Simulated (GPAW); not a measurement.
Records of electronic-structure calculations.

Screening of a field by Y2NS2 MXene monolayer. The cell holds 5 atoms: 2 S, 2 Y and 1 N. Its edges and angles: a = 3.676 Å, b = 3.676 Å, c = 21.964 Å, α = 90.0°, β = 90.0°, γ = 120.0°. Vacuum lies along c. The calculation used GPAW, PAW setups; slab in vacuum (and 2 further levels or steps) in GPAW 26.7.0, with mode pw, cutoff 500 eV, PBE, k mesh (9, 9), fermi-dirac smearing, smearing width 0.05 eV, nbands 160, dipole on, probe 5.8 Å, vac 8 Å in one of its runs. The work function, both faces is 7.21 eV and the dipole along the normal is 2.0e-4 e Å. The induced dipole per field is 0.506 e Å per V/Å and the out-of-plane polarisability per area, α/(ε0 A) is 7.82 Å. It took 10 runs, 36 min in all on 1 thread of Arm Neoverse V1, shared host (the runs of this entry). The field induces 0.506 e Å per V/Å, a polarisable thickness α/(ε0 A) of 7.82 Å beside 5.96 Å between the outermost nuclei. A perfect conductor would give the distance between its two image planes; a dielectric of thickness t gives t(1 - 1/ε). The induced dipole is linear in the field over this range. The cell holds an odd number of electrons, so without spin polarisation it must come out metallic and without a moment, whatever its true state. The layer's cell and atoms come from the relaxation; spin-orbit coupling and temperature are left out.

[Hosts, paths, dates, database ids (printed as entryN), source tags and the programs' standing remarks are cut or masked in the printed files.]
